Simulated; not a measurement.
# How strongly the parts of Be(0001) slab with OCH3 (125 atoms) bind

How much energy holds the two parts of Be(0001) slab with OCH3 (125 atoms) together, how does it fall off with distance, and how much does it hang on the functional?

Main program and level: unnamed code; Kohn-Sham DFT, PBEsol, PAW (set soft_2), plane waves.

## Step 1: Starting point

The cell holds 125 atoms: 120 Be, 1 O, 1 C and 3 H. Its edges and angles: a = 9.144 Å, b = 11.430 Å, c = 23.679 Å, α = 90.0°, β = 90.0°, γ = 60.0°. It derives from Be (hcp). Hcp Be (a = 2.286 Å, c = 3.584 Å), (0001) slab of 3 repeat layers, 4 x 5 surface cells, 12 Å of vacuum; atoms within 3.23 Å of the bottom held; 1 OCH3 on hollow sites; displaced by a Gaussian of 0.03 Å. Regions: slab, 120 atoms (120 Be); OCH3 adsorbates, 5 atoms (1 O, 1 C and 3 H). Vacuum lies along c.

What the set-up can't give: 40 of the 125 atoms are held fixed where they were built.

## Step 2: Single point at the start

A single point comes first, to see the forces before anything moves.

The input, input.yaml:

```yaml
crystal:
  lattice:
    - [9.144, 0.0, 0.0]
    - [5.715, 9.89867, 0.0]
    - [0.0, 0.0, 23.679]
  atoms:
    - { symbol: Be, position: [0.00103, 0.99487, 0.25477] }
    - { symbol: Be, position: [0.91675, 0.13954, 0.3293] }
    - { symbol: Be, position: [0.99952, 0.99961, 0.40359] }
    - { symbol: Be, position: [0.91543, 0.13171, 0.47867] }
    - { symbol: Be, position: [0.99448, 0.99957, 0.55505] }
    - { symbol: Be, position: [0.91774, 0.12936, 0.63196] }
    - { symbol: Be, position: [0.25119, 0.00248, 0.25084] }
    - { symbol: Be, position: [0.16594, 0.13174, 0.33017] }
    - { symbol: Be, position: [0.24804, 0.99602, 0.40266] }
    - { symbol: Be, position: [0.16396, 0.13324, 0.47969] }
    - { symbol: Be, position: [0.25138, 0.99753, 0.55505] }
    - { symbol: Be, position: [0.16936, 0.12974, 0.6306] }
    - { symbol: Be, position: [0.9966, 0.20583, 0.2531] }
    - { symbol: Be, position: [0.91588, 0.33507, 0.32995] }
    - { symbol: Be, position: [0.00482, 0.19558, 0.40379] }
    - { symbol: Be, position: [0.91835, 0.32607, 0.47934] }
    - { symbol: Be, position: [0.9993, 0.20406, 0.55532] }
    - { symbol: Be, position: [0.91485, 0.33461, 0.63154] }
    - { symbol: Be, position: [0.49877, 0.00147, 0.25388] }
    - { symbol: Be, position: [0.41619, 0.13537, 0.32713] }
    - { symbol: Be, position: [0.49366, 0.00091, 0.40523] }
    - { symbol: Be, position: [0.40816, 0.14256, 0.48276] }
    - { symbol: Be, position: [0.5076, 0.99764, 0.55575] }
    - { symbol: Be, position: [0.41502, 0.13173, 0.63017] }
    - { symbol: Be, position: [0.24844, 0.20256, 0.25359] }
    - { symbol: Be, position: [0.1608, 0.34114, 0.32796] }
    - { symbol: Be, position: [0.25444, 0.19922, 0.40279] }
    - { symbol: Be, position: [0.1609, 0.33663, 0.4809] }
    - { symbol: Be, position: [0.24795, 0.20072, 0.55788] }
    - { symbol: Be, position: [0.16881, 0.33597, 0.6293] }
    - { symbol: Be, position: [0.00158, 0.39851, 0.25409] }
    - { symbol: Be, position: [0.91594, 0.53597, 0.32948] }
    [... 87 atom lines left out ...]
    - { symbol: Be, position: [0.66437, 0.9331, 0.63358] }
    - { symbol: O, position: [0.24896, 0.39694, 0.67327] }
    - { symbol: C, position: [0.24559, 0.39898, 0.73347] }
    - { symbol: H, position: [0.28135, 0.47422, 0.74485] }
    - { symbol: H, position: [0.12909, 0.42525, 0.74642] }
    - { symbol: H, position: [0.33492, 0.30509, 0.74649] }
kpoints:
  mp_grid: { grid: [3, 2, 1] }
hamiltonian:
  xc: pbesol
scf:
  occupations: { method: methfessel_paxton, width: 0.15 }
output:
  forces: true
```

Run with:

```console
$ dft run input.yaml --threads 4 --pin off --max-ram 15872MiB --backend cpu --events-out ev --progress --plain --runs-dir out
```

Numbers of over 12 decimals in the logs are rounded to 6 here.

What it wrote:

```text
Engine: dft, aarch64-unknown-linux-gnu
Pseudopotentials: kind: paw
Pseudopotential: Be, paw, valence charge 2, recommended cutoff 420 eV (normal), Be.paw
Pseudopotential: O, paw, valence charge 6, recommended cutoff 420 eV (normal), O.paw
Pseudopotential: C, paw, valence charge 4, recommended cutoff 420 eV (normal), C.paw
Pseudopotential: H, paw, valence charge 1, recommended cutoff 420 eV (normal), H.paw
[... 3 lines on functional and potentials left out ...]
Crystal: 125 atoms, lattice volume = 2143.268 Å³
Basis set: ecut = 420 eV, 41917 PW (Γ), exchange–correlation on 128×160×320 points (8 copies of the dense FFT grid, shifted against one another)
Bands: 252, of which v1, the nominal top of the filled ones, is band 127 counted from 1 (126 counted from 0)
Symmetry: 1 space group operations
Space group: P1 (ITA 1), of the structure as read, at distance tolerance 1.3e-4 Å
k-points: 4 of 6 (time reversal used)
[... 12 lines on functional and potentials left out ...]
Initial density: superposition of atomic densities (neutral atoms: chi_scale 0, normalization atom), corrected by the library's trained network
Initial wavefunctions: pseudopotential atomic-orbital guess
Functional: x = pbesol(κ = 0.804, μ = 0.123457), c = pbesol(β = 0.046)
SCF iter   1: F=—  HF=-11673.374218 eV  |F-HF|=—  |Δ(HF+E_count)|=         —  Δρ=3.06e-3  dr2=2.59e0  ethr=1.77e-3  ⟨swp⟩=11.0  Hψ=8404  notcnv=0  defer=222
preconditioner: auto → LDOS  [metal: Δε(μ)=0.037 eV  Ē_g=8.689 eV  σ=0.150 eV  W_gap=0.20  n_scr=248 (ndim 8)  ℏωp=12.7 eV  f_vac=0.431  D(μ)=24.61/eV (n_scr^D=104)  β→1.0]
SCF iter   2: F=—  HF=-11673.283613 eV  |F-HF|=—  |Δ(HF+E_count)|=   9.06e-2  S|Δr|=    0.00e0  Δρ=1.07e-3  dr2=7.17e-2  ethr=1.02e-3  ⟨swp⟩=1.0  Hψ=1160  notcnv=0  defer=248
SCF iter   3: F=—  HF=-11673.278814 eV  |F-HF|=—  |Δ(HF+E_count)|=   4.80e-3  S|Δr|=    0.00e0  Δρ=5.56e-4  dr2=2.44e-2  ethr=2.84e-5  ⟨swp⟩=2.2  Hψ=1181  notcnv=0  defer=248
SCF iter   4: F=—  HF=-11673.273112 eV  |F-HF|=—  |Δ(HF+E_count)|=   5.70e-3  S|Δr|=    0.00e0  Δρ=1.49e-4  dr2=1.82e-3  ethr=9.65e-6  ⟨swp⟩=2.2  Hψ=1055  notcnv=0  defer=248
SCF iter   5: F=—  HF=-11673.272804 eV  |F-HF|=—  |Δ(HF+E_count)|=   3.08e-4  S|Δr|=    0.00e0  Δρ=3.91e-5  dr2=8.56e-5  ethr=7.18e-7  ⟨swp⟩=2.8  Hψ=1265  notcnv=0  defer=248
SCF iter   6: F=—  HF=-11673.273039 eV  |F-HF|=—  |Δ(HF+E_count)|=   2.34e-4  S|Δr|=    0.00e0  Δρ=1.27e-5  dr2=8.57e-6  ethr=3.38e-8  ⟨swp⟩=2.8  Hψ=1158  notcnv=0  defer=248
SCF iter   7: F=—  HF=-11673.273041 eV  |F-HF|=—  |Δ(HF+E_count)|=   2.56e-6  S|Δr|=    0.00e0  Δρ=5.69e-6  dr2=1.33e-6  ethr=3.39e-9  ⟨swp⟩=2.8  Hψ=1082  notcnv=0  defer=248
SCF iter   8: F=—  HF=-11673.273042 eV  |F-HF|=—  |Δ(HF+E_count)|=   6.18e-7  S|Δr|=    0.00e0  Δρ=1.59e-6  dr2=1.03e-7  ethr=5.25e-10  ⟨swp⟩=2.5  Hψ=1127  notcnv=0  defer=248
SCF iter   9: F=-11673.273042 eV  HF=-11673.273042 eV  |F-HF|=3.27e-8  |Δ(HF+E_count)|=   1.95e-7  S|Δr|=    0.00e0  Δρ=5.32e-7  dr2=9.38e-9  ethr=3.95e-11  ⟨swp⟩=5.0  Hψ=2617  notcnv=0
SCF 1 converged in 9 iterations: F = -11673.273042 eV  dr2 = 9.38e-9
  greatest PAW one-centre occupation: 0.855 electrons in one spin orbital (limit 2), on the O atom at site 120 (counted from 0), in its partial waves of l = 0
SCF converged after 9 iterations
Stability not checked: this state was not tested for a lower state beside it, because cold or Methfessel-Paxton smearing, or corrected tetrahedra, fill the levels in a way that the test cannot read (fill_not_monotonic; see scf.lower_state_search)
Free energy (F): -11673.273042 eV
Harris-Foulkes:  -11673.273042 eV  (|F-HF|=3.27e-8)
Internal energy: -11673.287232 eV  (E = F + TS)
E sigma→0 (E₀):  -11673.276589 eV
Entropy (-TS):   0.014190 eV (0.114 meV/atom)
Fermi energy:    0.777133 eV
--- Per-component energies (eV) ---
  E_band       = -937.110088
  E_kinetic    = 2714.455595
  E_local      = -67788.924811  (includes V_loc(G=0)·N_el)
  E_nonlocal   = 618.326364
  E_hartree    = 33174.871675
  E_xc         = -2455.828453
  E_vxc        = -2623.485615  (∫ρ·V_xc dr)
  E_paw        = -7115.677913  (= ΣΔE_a)
  E_vpaw       = -207.226560  (= ΣTr[D̂ρ^β])
  E_aug_tail   = -0.001916  (compensation charges beyond the density's cutoff)
  E_ewald      = 29178.292080
  E_core_change = 1.200148  (= ΣΔE_core)
  E_smearing   = 0.014190  (= −TS)
  E_closure    = -0.000000  (closes the sum)
  Σ components = -11673.273042   (vs F -11673.273042, Δ=0.00e0)
--- Forces (eV/Å), atoms counted from 1 ---
  atom   1  Be     0.23283615     0.43994576    -0.21534814
  atom   2  Be    -0.20994073    -0.47332332    -0.18124270
  atom   3  Be     0.02438481    -0.04083704     0.00453543
  atom   4  Be     0.20752701     0.18276535     0.31745885
  atom   5  Be     0.33604915     0.03834096     0.08641502
  atom   6  Be     0.12245643     0.15382888     0.03507774
  atom   7  Be    -0.23217785    -0.10415586     0.20926103
  atom   8  Be     0.17234103     0.14123353    -0.39479595
  atom   9  Be     0.42274282     0.27558913     0.32436052
  atom  10  Be     0.20655930    -0.00725998    -0.00406706
  atom  11  Be     0.06493167     0.14263458     0.11198417
  atom  12  Be    -0.18184107     0.08018561     0.17832473
  atom  13  Be     0.06851842    -0.40369253    -0.00827855
  atom  14  Be     0.10951332    -0.01451484    -0.06000735
[...]
atom 124  H     -3.84471353     1.12638853     1.34567623
  atom 125  H      0.80129051    -2.93536061     1.19536802
  max |Σ_I F_I| component: 9.96e-5 eV/Å
```

It took 99 s on 4 threads of Arm Neoverse V1, shared host; peak memory 7.4 GiB; 5.6 min of CPU time.

The r.m.s. force at the start is 0.45 eV/Å.

## Step 3: Relaxation

With the cell held, the atoms are moved downhill towards a nearby minimum.

The input, input.yaml:

```yaml
crystal:
  lattice:
    - [9.144, 0.0, 0.0]
    - [5.715, 9.89867, 0.0]
    - [0.0, 0.0, 23.679]
  atoms:
    [... the 125 atom lines of step 2 ...]
kpoints:
  mp_grid: { grid: [3, 2, 1] }
hamiltonian:
  xc: pbesol
scf:
  occupations: { method: methfessel_paxton, width: 0.15 }
output:
  forces: true
relax:
  f_tol: 0.05
  max_steps: 120
  constraints:
    - { sites: [0, 1, 6, 7, 12, 13, 18, 19, 24, 25, 30, 31, 36, 37, 42, 43, 48, 49, 54, 55, 60, 61, 66, 67, 72, 73, 78, 79, 84, 85, 90, 91, 96, 97, 102, 103, 108, 109, 114, 115], fix: xyz }
```

What it wrote:

```text
[...]
Crystal: 125 atoms, lattice volume = 2143.268 Å³
Basis set: ecut = 420 eV, 41917 PW (Γ), exchange–correlation on 128×160×320 points (8 copies of the dense FFT grid, shifted against one another)
Bands: 252, of which v1, the nominal top of the filled ones, is band 127 counted from 1 (126 counted from 0)
Symmetry: 1 space group operations
[...]
k-points: 4 of 6 (time reversal used)
[...]
SCF iter   1: F=—  HF=-11673.374215 eV  |F-HF|=—  |Δ(HF+E_count)|=         —  Δρ=3.06e-3  dr2=2.59e0  ethr=1.77e-3  ⟨swp⟩=11.0  Hψ=8404  notcnv=0  defer=222
[...]
SCF iter   5: F=—  HF=-11673.273039 eV  |F-HF|=—  |Δ(HF+E_count)|=   3.01e-4  S|Δr|=    0.00e0  Δρ=3.92e-5  dr2=8.54e-5  ethr=7.13e-7  ⟨swp⟩=2.8  Hψ=1266  notcnv=0  defer=248
SCF iter   6: F=-11673.273037 eV  HF=-11673.273038 eV  |F-HF|=1.91e-6  |Δ(HF+E_count)|=   4.27e-7  S|Δr|=    0.00e0  Δρ=1.26e-5  dr2=9.31e-6  ethr=2.47e-8  ⟨swp⟩=5.0  Hψ=2607  notcnv=0
SCF 1 converged in 6 iterations: F = -11673.273037 eV  dr2 = 9.31e-6
[...]
relax step   1: F+E_penalty+E_count = -11673.27303656 eV  Δ(F+E_penalty+E_count) = +0.000e0 eV  max|allowed force component| = 3.846e0 eV/Å  Δτ_max = 0.0000 Å  (6 SCF iters, dr2 threshold 6.25e-5 eV, accepted)
[...]
relax step   2: F+E_penalty+E_count = -11674.67307164 eV  Δ(F+E_penalty+E_count) = -1.400e0 eV  max|allowed force component| = 9.595e-1 eV/Å  Δτ_max = 0.1191 Å  (5 SCF iters, dr2 threshold 1.00e-4 eV, accepted)
[...]
relax step   3: F+E_penalty+E_count = -11674.97173414 eV  Δ(F+E_penalty+E_count) = -2.987e-1 eV  max|allowed force component| = 2.441e-1 eV/Å  Δτ_max = 0.2000 Å  (5 SCF iters, dr2 threshold 5.75e-5 eV, accepted)
relax step   4: F+E_penalty+E_count = -11674.97850289 eV  Δ(F+E_penalty+E_count) = -6.769e-3 eV  max|allowed force component| = 4.809e-1 eV/Å  Δτ_max = 0.0430 Å  (6 SCF iters, dr2 threshold 3.72e-6 eV, accepted)
relax step   5: F+E_penalty+E_count = -11674.98635156 eV  Δ(F+E_penalty+E_count) = -7.849e-3 eV  max|allowed force component| = 3.393e-2 eV/Å  Δτ_max = 0.0220 Å  (4 SCF iters, dr2 threshold 1.50e-5 eV, accepted)
[...]
relax step   6: F+E_penalty+E_count = -11674.98635690 eV  Δ(F+E_penalty+E_count) = -5.342e-6 eV  max|allowed force component| = 3.452e-2 eV/Å  Δτ_max = 0.0000 Å  (4 SCF iters, accepted)
SCF converged after 4 iterations
[...]
Free energy (F): -11674.986357 eV
[...]
Internal energy: -11674.990099 eV  (E = F + TS)
E sigma→0 (E₀):  -11674.987293 eV
Entropy (-TS):   0.003742 eV (0.030 meV/atom)
Fermi energy:    0.770808 eV
[...]
Σ components = -11674.986357   (vs F -11674.986357, Δ=0.00e0)
--- Forces (eV/Å), atoms counted from 1 ---
  atom   1  Be     0.23599462     0.43143801    -0.18683147
  atom   2  Be    -0.22363731    -0.39629871     0.01374491
  atom   3  Be     0.00100908     0.00008482    -0.00029605
  atom   4  Be    -0.00020277     0.00049533    -0.00274103
[...]
atom 125  H     -0.00170123    -0.02194182    -0.00631255
  max |Σ_I F_I| component: 6.98e-5 eV/Å
--- Relaxed structure (6 steps of the walk, 6 accepted, 0 SCFs on fresh bases) ---
  F+E_penalty+E_count = -11674.98635690 eV   max|allowed force component| = 3.452e-2 eV/Å
  atoms:
    - { symbol: Be, position: [0.00103, 0.99487, 0.25477] }
    - { symbol: Be, position: [0.916750, 0.13954, 0.3293] }
    - { symbol: Be, position: [1.000719, 1.001386, 0.404683] }
    - { symbol: Be, position: [0.917201, 0.134987, 0.481329] }
[...]
- { symbol: H, position: [0.318232, 0.296753, 0.749009] }
```

The job ended after 6.3 min (4 threads; peak memory 7.4 GiB; 21 min of CPU time).

The relaxation converged after 6 steps, 1.71 eV below its start, with a largest force component of 0.035 eV/Å on the free atoms.

[end of part 1 of 3]

[Logs are printed without paths, hosts, clocks, repeated set-up lines and the standing remarks that a program may print on its own settings, such as how far it seeks lower states.]

[Hosts, paths, dates, database ids (printed as entryN), source tags and the programs' standing remarks are cut or masked in the printed files.]
